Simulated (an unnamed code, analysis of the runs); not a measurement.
# Transmission past a defect: Ta wire along [111], 3 atoms a period, Al in place of one Ta, part 2 of 2

What does the defect do to the conductance?

unnamed code; DFT PBE, plane waves, PAW; relaxation of a wire's period (the session's first sound run).

So far, conductance of the lead as this run defines it (G₀): step 3 (the perfect wire) 6.36.

### Step 5. The open system (continued)

Valence density in the cb plane at fractional x = 0.380, with atoms of Ta within 0.2 Å of it. It is the smooth field of the valence electrons, not physical close to the nuclei.

Ten even steps from '0' (0.0 e/Å³) to '9' (4.3 e/Å³), each cell a mean:
```
00000000000000000000000000000000000000000000
00000000000000000000000000000000000000000000
00000000000000000000000000000000000000000000
00000000000000000000000000000000000000000000
00000000000000000000000000000000000000000000
00000000000000000000000000000000000000000000
10000122100000000000000000000000000122000012
62002798300000010000000000000000003797300159
93114989610000121000000000000000015989511389
72113899510000121100000000122100014898310279
21001354210011111001100000133210001353100125
00001111111221100113420000133100001111000111
00122110013652100148962000111100122110001221
01378510013652100148972001111001478410126862
02699930001321000125531001211002899821159995
01699820000000000001100012321002799720149994
00256300000000000000000002321000365310014641
00001000000000000000000001110000010000000100
00000000000000000000000000000000000000000000
00000000000000000000000000000000000000000000
00000000000000000000000000000000000000000000
00000000000000000000000000000000000000000000
00000000000000000000000000000000000000000000
00000000000000000000000000000000000000000000
```
Columns run along c (16.0 Å, from fractional 0.17 to 0.83 of the cell), rows up along b (9.5 Å). Atoms in or near the plane, at fractional coordinates: Ta at (0.22, 0.37), Ta at (0.26, 0.63), Ta at (0.67, 0.37), Ta at (0.70, 0.63), Ta at (0.78, 0.37), Ta at (0.81, 0.63).

By hand: the program gives 1.6835 × 10^14 S/m² over the cell's cross-section of 87.01 Å² = 8.701 × 10^-19 m², so one cell conducts 1.465 × 10^-4 S. Divided by G0 = 2e²/h = 7.748 × 10^-5 S this is 1.89 G0, a resistance of 6.83 kΩ.

The conductance is 1.89 G₀, with 7 channels a spin open in the lead. The lead's Hamiltonian steps by 38.2 meV, which the program calls too much for a lead. The largest term of the program's error estimate is 48 %.

### Step 6. Conductance and thermopower from T(E)

This step: Landauer integrals over the computed T(E), interpolated linearly between its energies (analysis of the runs above).

Conductance and thermopower are moments of T(E) over the thermal window; sliding the window along E stands for a gate that leaves T(E) rigid.

This step gave:

* conductance at 300 K, interpolated from T(E): 1.859 G₀
* thermopower at 300 K: 4.038 μV/K
* Lorenz number over L0: 0.9330

T(E) held rigid; rough near sharp steps of T(E). Conductance at 300 K against shift of the leads' level:

```csv
shift of the leads' level (eV),conductance at 300 K (G₀)
-0.900,0.395
-0.850,0.296
-0.800,0.336
-0.700,0.754
-0.650,0.682
-0.600,0.557
-0.550,0.557
-0.450,1.18
-0.400,1.34
-0.350,1.36
-0.300,1.24
-0.200,1.12
-0.150,1.34
-0.100,1.66
-0.050,1.86
0.050,1.79
0.100,1.68
0.150,1.49
0.200,1.31
0.300,1.18
0.350,1.39
0.400,1.67
0.450,1.99
0.550,2.27
0.600,2.28
0.650,2.38
0.700,2.52
0.800,2.20
0.850,2.08
0.900,2.14
```

T(E) held rigid; rough near sharp steps of T(E). The thermopower at 300 K by shift of the leads' level:

shift of the leads' level (eV), thermopower at 300 K (μV/K) and a bar from the least value:
```
   -0.900       41.9 ##############################
   -0.850       20.2 ########################
   -0.800      -61.6 
   -0.700      -10.8 ###############
   -0.650       23.9 #########################
   -0.600       14.1 ######################
   -0.550      -29.5 #########
   -0.450      -31.2 #########
   -0.400       -9.6 ###############
   -0.350        4.5 ###################
   -0.300       18.1 #######################
   -0.200      -17.4 #############
   -0.150      -29.6 #########
   -0.100      -23.5 ###########
   -0.050       -8.0 ################
    0.050        5.8 ####################
    0.100       14.3 ######################
    0.150       16.8 #######################
    0.200       22.0 ########################
    0.300      -19.8 ############
    0.350      -23.5 ###########
    0.400      -27.6 ##########
    0.450      -18.4 #############
    0.550       -3.4 #################
    0.600       -2.4 #################
    0.650       -9.1 ###############
    0.700       -0.5 ##################
    0.800       12.1 #####################
    0.850        0.9 ##################
    0.900       -1.1 ##################
```

The two levels move by half the bias each and T(E) is held rigid. Table of current from the zero-bias T(E) by bias:

```csv
bias (V),current from the zero-bias T(E) (μA)
0.000,0
0.100,14.3
0.200,27.9
0.300,39.8
0.400,50.0
0.500,58.8
0.600,67.6
0.700,77.7
0.800,88.8
0.900,101
1.000,113
1.100,124
1.200,135
1.300,146
1.400,159
1.500,171
1.600,182
1.700,191
1.800,201
1.900,211
```

By hand, Mott's formula: S = −(π²k²T/3e) d ln T/dE, and π²k²T/3e = 7.33 μV/K × eV at 300 K. The computed T is 1.89 at -0.070 eV and 2.10 at +0.070 eV, so d ln T/dE ≈ 0.747 per eV and S ≈ -5.48 μV/K, against 4.04 from the integrals. The signs differ: ln T is not straight over the thermal window, so the sign is not firm.

The thermopower is 4.04 μV/K. The Lorenz ratio is 0.93, where the Wiedemann-Franz law gives 1. Moving the level by up to 0.1 eV either way gives -23 to 14 μV/K.

### Step 7. What came out

```yaml
conductance_of_the_perfect_wire: 6.36 G₀
conductance_al_in_place_of_one_ta: 1.89 G₀
thermopower_al_in_place_of_one_ta: 4.04 μV/K
```

What this shows: Summed over the computed window, 30 % of the lead's open channels pass the defect; the conductance at 300 K is 1.89 G₀. With Al in place of one Ta, 32 % of the conductance of that run's own lead (5.97 G₀) is left. Transport is coherent and elastic here: the atoms are frozen, so scattering by vibrations plays no part. With Al in place of one Ta several atoms of the wire itself moved far in the relaxation, so the changed stretch between the held leads may scatter as well as the defect. The free region is short: held atoms still bear up to 1.3 eV/Å after a relaxation. Spin-orbit coupling is left out, which matters for the bands of heavy atoms. In 1 run the program finds the step of the lead's Hamiltonian too large, so longer leads may change the transmission. One term of the program's error estimate for a conductance, of a junction or of the perfect wire, reaches 48 % in this session. A junction with open d shells ran without spin, after the few moments seeded in its relaxation died away; moments on all d atoms were not tried. A cutoff under the files' recommended one was taken to save time; its effect on T(E) was not tested here. A cell with an odd number of electrons ran without spin; a level of the scatterer near the Fermi level could split if spin were allowed.

Measured cost of this study's runs, whether or not they are used above (unnamed code), all on 4 threads of Arm Neoverse V2, shared host:

| run | level | formula | atoms | k-mesh | cutoff | wall time |
| --- | --- | --- | --- | --- | --- | --- |
| cell relaxation | PBE | Ta | 3 | 1×1×28 | 420 eV | 14 s |
| SCF and transmission | PBE | Ta | 3 | 1×1×30 | 350 eV | 57 s |
| relaxation of atoms | PBE, spin-polarised | Ta26Al | 27 | 1×1×2 | 350 eV | 9.1 min |
| SCF, transmission and DOS | PBE | Ta26Al | 27 | 1×1×4 | 350 eV | 3 min |

[Logs are printed without paths, hosts, clocks, repeated set-up lines and the standing remarks that a program may print on its own settings, such as how far it seeks lower states.]

[Hosts, paths, dates, database ids (printed as entryN), source tags and the programs' standing remarks are cut or masked in the printed files.]
